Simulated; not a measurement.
# The I–V curve of a HfN/WSe2/NbC junction, part 4 of 5

Aim: the current through HfN/WSe2/NbC at finite bias, with the potential solved under that bias. The lower electrode is HfN rock salt(111), the upper one NbC rock salt(111); the barrier is WSe2 3R layers (two layers in the relaxed core). In the first transport cell, after relaxation, the nearest pair of electrode and barrier is N–Se at 3.48 Å, at a slant, too long for a bond, at the lower face and Nb–Se at 2.64 Å, along the normal, at the upper one. A gap without bonds adds to the barrier. All share a net of side 3.3 Å, which strains the lower electrode by +3.0 %, the upper one by +3.7 % and the barrier by +0.0 %, against typed lattice constants near PBE's. The first steps treat the bulk electrodes alone.

PBE+D3(BJ) DFT, plane waves, PAW files (the session's first sound run).

So far. Step 4 (Relaxation): The largest force component on a free atom ends at 0.015 eV/Å. At one or more of this run's solves the program warned of density in the dipole ramp over its bound, where dipole, forces and levels can be off. Step 5 (The voltage sweep): All 5 points reached self-consistency. On every other mesh point the currents change by up to 14 %. The leads' potential repeats within 73 meV, on the large side, so longer leads could move the currents.

## 6. Transmission over a wide range of energy

This step: PBE DFT, plane waves, PAW files; ballistic transmission by layer matching between semi-infinite leads.

System of this step: HfN/WSe2/NbC. The cell holds 39 atoms: 8 N, 7 Hf, 6 Se, 3 W, 8 Nb and 7 C. Its edges and angles: a = 3.300 Å, b = 3.300 Å, c = 69.929 Å, α = 90.0°, β = 90.0°, γ = 120.0°. Regions: left electrode, 15 atoms (8 N and 7 Hf); barrier, 9 atoms (6 Se and 3 W); right electrode, 15 atoms (8 Nb and 7 C). Vacuum lies along c.

The relaxed core is set between ideal electrode layers (this cell holds 9 atomic planes between the electrodes; where that differs from the relaxed slab, whole periods were copied in or cut out without a new relaxation), which the solver continues as semi-infinite leads. A wide energy window on a coarse mesh (12×12) shows where the Fermi level lies against the barrier's bands; the projected density of states shows how far the metals' states reach in.

Contents of input.yaml:

```yaml
crystal:
  lattice:
    - [3.3, 0.0, 0.0]
    - [-1.65, 2.8578838325, 0.0]
    - [0.0, 0.0, 69.9293744653]
  atoms:
    - { symbol: "N", position: [0.66666667, 0.33333333, 0.1001009955] }
    - { symbol: Hf, position: [0.0, 0.0, 0.1182616851] }
    - { symbol: "N", position: [0.33333333, 0.66666667, 0.1364223746] }
    - { symbol: Hf, position: [0.66666667, 0.33333333, 0.1545830641] }
    - { symbol: "N", position: [0.0, 0.0, 0.1727437537] }
    - { symbol: Hf, position: [0.33333333, 0.66666667, 0.1909044432] }
    - { symbol: "N", position: [0.66666667, 0.33333333, 0.2090651328] }
    - { symbol: Hf, position: [0.0, 0.0, 0.2272258223] }
    - { symbol: "N", position: [0.33333333, 0.66666667, 0.2453865119] }
    - { symbol: Hf, position: [0.66666667, 0.33333333, 0.2635472014] }
    - { symbol: "N", position: [0.0, 0.0, 0.281707891] }
    - { symbol: Hf, position: [0.33333333, 0.66666667, 0.2998685805] }
    - { symbol: "N", position: [0.66666667, 0.33333333, 0.31802927] }
    - { symbol: Hf, position: [0.0, 0.0, 0.3361899596] }
    - { symbol: "N", position: [0.33333333, 0.66666667, 0.3467052631] }
    - { symbol: Se, position: [0.66666667, 0.33333333, 0.3883736129] }
    - { symbol: W, position: [0.33333333, 0.66666667, 0.4123755] }
    - { symbol: Se, position: [0.66666667, 0.33333333, 0.4363172486] }
    - { symbol: Se, position: [0.33333333, 0.66666667, 0.4792067965] }
    - { symbol: W, position: [0.0, 0.0, 0.503144114] }
    - { symbol: Se, position: [0.33333333, 0.66666667, 0.5270858627] }
    - { symbol: Se, position: [0.0, 0.0, 0.5699754106] }
    - { symbol: W, position: [0.66666667, 0.33333333, 0.5939127281] }
    - { symbol: Se, position: [0.0, 0.0, 0.6181931038] }
    - { symbol: Nb, position: [0.0, 0.0, 0.6559092973] }
    - { symbol: C, position: [0.33333333, 0.66666667, 0.6692037391] }
    - { symbol: Nb, position: [0.66666667, 0.33333333, 0.6869495288] }
    - { symbol: C, position: [0.0, 0.0, 0.7046953184] }
    - { symbol: Nb, position: [0.33333333, 0.66666667, 0.7224411081] }
    - { symbol: C, position: [0.66666667, 0.33333333, 0.7401868977] }
    - { symbol: Nb, position: [0.0, 0.0, 0.7579326873] }
    - { symbol: C, position: [0.33333333, 0.66666667, 0.775678477] }
    - { symbol: Nb, position: [0.66666667, 0.33333333, 0.7934242666] }
    - { symbol: C, position: [0.0, 0.0, 0.8111700563] }
    - { symbol: Nb, position: [0.33333333, 0.66666667, 0.8289158459] }
    - { symbol: C, position: [0.66666667, 0.33333333, 0.8466616356] }
    - { symbol: Nb, position: [0.0, 0.0, 0.8644074252] }
    - { symbol: C, position: [0.33333333, 0.66666667, 0.8821532148] }
    - { symbol: Nb, position: [0.66666667, 0.33333333, 0.8998990045] }
kpoints:
  mp_grid: { grid: [12, 12, 1] }
scf:
  occupations: { method: fermi_dirac, width: 0.1 }
  max_iter: 150
hamiltonian:
  xc: pbe
output:
  transmission:
    kmesh: [12, 12]
    e_range: [-4, 2]
    de: 0.1
    leads: [[6, 8], [31, 33]]
  dos: { projected: true, e_range: [-6, 5], de: 0.05 }
  write_potential: true
  write_density: true
  volumetric_format: npy
```

Command:

```console
dft run input.yaml --threads 4 --pin off --max-ram 16384MiB --backend cpu --events-out ev --progress --plain --runs-dir out
```

Numbers of over 12 decimals in the logs are rounded to 6 here.

Output:

```text
[...]
Crystal: 39 atoms, lattice volume = 659.505 Å³
Basis set: ecut = 420 eV, 13097 PW (Γ)
Bands: 296, of which v1, the nominal top of the filled ones, is band 246 counted from 1 (245 counted from 0)
Symmetry: 6 space group operations
[...]
k-points: 19 of 144 (time reversal used)
[...]
SCF iter   1: F=—  HF=-215300.307678 eV  |F-HF|=—  |Δ(HF+E_count)|=         —  Δρ=2.82e-2  dr2=1.86e3  ethr=1.77e-3  ⟨swp⟩=7.2  Hψ=22263  notcnv=0  defer=15
[...]
SCF iter  16: F=-215295.978868 eV  HF=-215295.978868 eV  |F-HF|=6.87e-9  |Δ(HF+E_count)|=   8.96e-9  Δρ=8.25e-7  dr2=1.68e-8  ethr=2.03e-11  ⟨swp⟩=1.1  Hψ=13438  notcnv=0
SCF 1 converged in 16 iterations: F = -215295.978868 eV  dr2 = 1.68e-8
[...]
transmission: 142 of 1406 steps passed
transmission: 282 of 1406 steps passed
[...]
transmission: 1406 of 1406 steps passed
[...]
SCF converged after 16 iterations
Free energy (F): -215295.978868 eV
[...]
Internal energy: -215295.556009 eV  (E = F + TS)
E sigma→0 (E₀):  -215295.767439 eV
Entropy (-TS):   -0.422859 eV (-10.843 meV/atom)
Fermi energy:    13.243654 eV
[...]
--- Band table (eV; the first three rows and the last of 19) ---
  k-point 0: bands = [... 242 lower, 12.7834, 12.8002, 12.9069, 13.0329, 13.0329, 13.1382, 13.1382, 13.2551, ... 46 higher]
  k-point 1: bands = [... 242 lower, 12.8345, 12.8812, 12.9408, 12.9854, 13.0971, 13.1473, 13.2037, 13.2804, ... 46 higher]
  k-point 2: bands = [... 242 lower, 12.7057, 12.7369, 12.8474, 12.9036, 13.0340, 13.2092, 13.3035, 13.5906, ... 46 higher]
  k-point 18: bands = [... 242 lower, 13.4042, 13.6355, 13.6770, 13.7692, 13.7704, 13.7811, 13.8114, 13.8613, ... 46 higher]
--- Transmission ---
  basis      : 85 plane waves across, 74 finite elements along
  points     : 19, standing for a mesh of 12 x 12
  energies   : 61 from -4.000000 to 2.000000 eV about the Fermi level, 0.100000 eV apart; the leads are filled to 0.000000 eV, and channels, transmission and decay are at 0.000000 eV
  crystal 0  : Hf1N1, at the sites [6, 8], period 2.5399 Å, over 17.78 Å; its Hamiltonian steps by up to 43.5 meV: too much for a lead, lay more layers or, if its atoms are ordered, name the step of that order
    offset         : up to 0.0000 Å between an atom of the period and one for which it stands
    channels       : 1.326389e0 a spin
    conductance    : none, the energies end too early or step too widely for 300 K: set another output.transmission.e_range or a lower de, or, where they end at an eighth of basis.ecutwfc, a higher one
    slowest decay  : 0.2051 /Å at (0.3333, 0.3333)
  crystal 1  : Nb1C1, at the sites [31, 33], period 2.4819 Å, over 17.37 Å; its Hamiltonian steps by up to 71.2 meV: too much for a lead, lay more layers or, if its atoms are ordered, name the step of that order
[...]
channels       : 1.368056e0 a spin
[...]
slowest decay  : 0.1944 /Å at (0.3333, 0.3333)
  junction   : crystal 0 to crystal 1, 15.77 to 52.91 Å
    transmission   : 3.087415e-5 a spin
[...]
```

The job ended after 8.2 min (4 threads of Arm Neoverse V1, shared host; peak memory 6.4 GiB; 32 min of CPU time).

This step gave:

| Property | Result |
| --- | --- |
| free energy | -215295.9789 eV |
| Fermi energy | 13.24 eV |
| level to which the leads are filled | 0 eV from the Fermi level |
| transmission at the Fermi level (a spin, zone mean) | 3.09e-5 |
| channels of the lower lead | 1.326 |
| channels of the upper lead | 1.368 |
| potential step in the lower lead | 43.5 meV |
| potential step in the upper lead | 71.2 meV |

One spin. The transmission, zone mean by energy, zero at the Fermi level:

```csv
energy (eV),"transmission, zone mean"
-4.00,0.00971
-3.90,0.0245
-3.70,0.00437
-3.40,2.4e-4
-3.10,5.5e-5
-2.90,2.4e-6
-2.60,1.5e-4
-2.30,4.5e-4
-2.00,6.0e-4
-1.90,0.0100
-1.70,6.7e-4
-1.40,0.00347
-1.10,0.00230
-0.90,0.00116
-0.60,1.3e-4
-0.30,9.3e-5
0.00,3.1e-5
0.30,5.1e-5
0.60,1.6e-4
0.90,0.00473
1.10,0.0239
1.30,0.0379
1.40,0.0160
1.70,0.0517
1.80,0.0936
2.00,0.0620
```

One spin. Table of open channels, zone mean by energy, zero at the Fermi level:

```csv
energy (eV),lower lead,upper lead
-4.00,0.938,2.12
-3.80,0.854,2
-3.60,0.312,1.67
-3.40,0.208,1.67
-3.20,0.125,1.5
-3.00,0.167,1.17
-2.80,0.194,1.21
-2.60,0.271,1.08
-2.30,0.312,0.833
-2.10,0.396,0.625
-1.90,0.521,0.417
-1.70,0.521,0.375
-1.50,0.729,0.424
-1.30,0.729,0.674
-1.10,0.812,0.993
-0.90,0.896,1.01
-0.70,1.10,1.10
-0.50,1.12,1.26
-0.30,1.33,1.24
-0.10,1.28,1.41
0.00,1.33,1.37
0.10,1.34,1.37
0.30,1.42,1.46
0.60,1.71,1.76
0.80,1.58,1.81
1.00,1.83,1.72
1.20,1.75,1.72
1.40,1.71,1.89
1.60,1.88,2.20
1.80,1.92,2.43
2.00,1.98,2.24
```

Transmission over k1 and k2. At 0.0000 eV from the Fermi level; zeros and values more than six decades under the largest are shown at that floor.

log10 of the mean of each cell; the least values stand at a floor. Values, 12 rows by 12 columns:
```
-9.3 -9.2 -7.0 -4.2 -4.2 -7.0 -9.2 -9.3 -7.3 -6.4 -6.4 -7.3
-6.8 -7.0 -6.5 -4.0 -3.5 -4.0 -6.5 -7.0 -6.8 -6.4 -9.5 -6.4
-6.0 -4.2 -4.0 -5.0 -4.6 -4.6 -5.0 -4.0 -4.2 -6.0 -6.4 -6.4
-6.8 -4.2 -3.5 -4.6 -5.4 -6.6 -5.4 -4.6 -3.5 -4.2 -6.8 -7.3
-9.3 -7.0 -4.0 -4.6 -6.6 -8.0 -8.0 -6.6 -4.6 -4.0 -7.0 -9.3
-9.2 -9.2 -6.5 -5.0 -5.4 -8.0 -9.5 -8.0 -5.4 -5.0 -6.5 -9.2
-9.3 -9.3 -7.0 -4.0 -4.6 -6.6 -8.0 -8.0 -6.6 -4.6 -4.0 -7.0
-6.8 -7.3 -6.8 -4.2 -3.5 -4.6 -5.4 -6.6 -5.4 -4.6 -3.5 -4.2
-6.0 -6.4 -6.4 -6.0 -4.2 -4.0 -5.0 -4.6 -4.6 -5.0 -4.0 -4.2
-6.8 -6.4 -9.5 -6.4 -6.8 -7.0 -6.5 -4.0 -3.5 -4.0 -6.5 -7.0
-9.3 -7.3 -6.4 -6.4 -7.3 -9.3 -9.2 -7.0 -4.2 -4.2 -7.0 -9.2
-9.2 -9.3 -6.8 -6.0 -6.8 -9.3 -9.2 -9.3 -6.8 -6.0 -6.8 -9.3
```
Columns: k1 (b1) from -0.5 to 0.417; rows upwards: k2 (b2) from -0.5 to 0.417.

Open channels of the lower lead over k1 and k2. At 0.0000 eV from the Fermi level.

Values, 12 rows by 12 columns:
```
1.00 1.00 1.00 2.00 2.00 1.00 1.00 1.00 1.00 1.00 1.00 1.00
1.00 1.00 1.00 1.00 2.00 1.00 1.00 1.00 1.00 1.00 0.00 1.00
2.00 2.00 1.00 1.00 2.00 2.00 1.00 1.00 2.00 2.00 1.00 1.00
1.00 2.00 2.00 2.00 1.00 2.00 1.00 2.00 2.00 2.00 1.00 1.00
1.00 1.00 1.00 2.00 2.00 2.00 2.00 2.00 2.00 1.00 1.00 1.00
1.00 1.00 1.00 1.00 1.00 2.00 2.00 2.00 1.00 1.00 1.00 1.00
1.00 1.00 1.00 1.00 2.00 2.00 2.00 2.00 2.00 2.00 1.00 1.00
1.00 1.00 1.00 2.00 2.00 2.00 1.00 2.00 1.00 2.00 2.00 2.00
2.00 1.00 1.00 2.00 2.00 1.00 1.00 2.00 2.00 1.00 1.00 2.00
1.00 1.00 0.00 1.00 1.00 1.00 1.00 1.00 2.00 1.00 1.00 1.00
1.00 1.00 1.00 1.00 1.00 1.00 1.00 1.00 2.00 2.00 1.00 1.00
1.00 1.00 1.00 2.00 1.00 1.00 1.00 1.00 1.00 2.00 1.00 1.00
```
Columns: k1 (b1) from -0.5 to 0.417; rows upwards: k2 (b2) from -0.5 to 0.417.

Open channels of the upper lead over k1 and k2. At 0.0000 eV from the Fermi level.

Values, 12 rows by 12 columns:
```
1.00 1.00 1.00 2.00 2.00 1.00 1.00 1.00 1.00 1.00 1.00 1.00
1.00 1.00 1.00 2.00 1.00 2.00 1.00 1.00 1.00 1.00 0.00 1.00
2.00 2.00 2.00 2.00 1.00 1.00 2.00 2.00 2.00 2.00 1.00 1.00
1.00 2.00 1.00 1.00 2.00 1.00 2.00 1.00 1.00 2.00 1.00 1.00
1.00 1.00 2.00 1.00 1.00 3.00 3.00 1.00 1.00 2.00 1.00 1.00
1.00 1.00 1.00 2.00 2.00 3.00 2.00 3.00 2.00 2.00 1.00 1.00
1.00 1.00 1.00 2.00 1.00 1.00 3.00 3.00 1.00 1.00 2.00 1.00
1.00 1.00 1.00 2.00 1.00 1.00 2.00 1.00 2.00 1.00 1.00 2.00
2.00 1.00 1.00 2.00 2.00 2.00 2.00 1.00 1.00 2.00 2.00 2.00
1.00 1.00 0.00 1.00 1.00 1.00 1.00 2.00 1.00 2.00 1.00 1.00
1.00 1.00 1.00 1.00 1.00 1.00 1.00 1.00 2.00 2.00 1.00 1.00
1.00 1.00 1.00 2.00 1.00 1.00 1.00 1.00 1.00 2.00 1.00 1.00
```
Columns: k1 (b1) from -0.5 to 0.417; rows upwards: k2 (b2) from -0.5 to 0.417.

Projected DOS an atom over height of the atomic layer and energy from the Fermi level. Layers: N Hf N Hf N Hf N Hf N Hf N Hf N Hf N Se W Se Se W Se Se W Se Nb C Nb C Nb C Nb C Nb C Nb C Nb C Nb; projections on atoms miss part of the total, and the computed bands can run out at the top of the range; a column is the mean of 3 neighbouring layers, the last of those left over.

Ten even steps from '_' (0.01 states/eV) to '@' (1.88 states/eV), each cell a mean:
```
__________________________
..--..--..--..__..______..
..==::--....--..--........
..==::==..::::::**--++==--
..==--==..**--::==--**==**
..--..--__****--==--==--**
__::..--__::**++==--**--**
..--..::____::++--::==::++
__::..::______::::::--::--
..::..::________::::::::--
**..__..__..____--..::..==
==..__..__==..__--......==
::..____**--==__::......::
--____..**==--==....______
..______..++==::__________
________::==++==..........
________..==--++--::::::==
__....____--====++++**++**
--::::--++++--==++##%%##++
==--==--++::==--==--====--
::##@@##--==--::::::::::::
::==++==..----==::::::::..
```
Columns: height of the atomic layer (Å) from 8.27 to 61.7 (not evenly spaced); rows upwards: energy from the Fermi level (eV) from -6 to 5.

At the Fermi level the transmission is 3.1e-5, as a zone mean for one spin on this coarse mesh. At the Fermi level the layers of this cell's barrier hold from 0.0053 to 0.28 states an eV and atom. In the worse lead the potential repeats within 71 meV, which the program flags as too much for a lead, so G carries that doubt.

[end of part 4 of 5]

[Logs are printed without paths, hosts, clocks, repeated set-up lines and the standing remarks that a program may print on its own settings, such as how far it seeks lower states.]

[Hosts, paths, dates, database ids (printed as entryN), source tags and the programs' standing remarks are cut or masked in the printed files.]
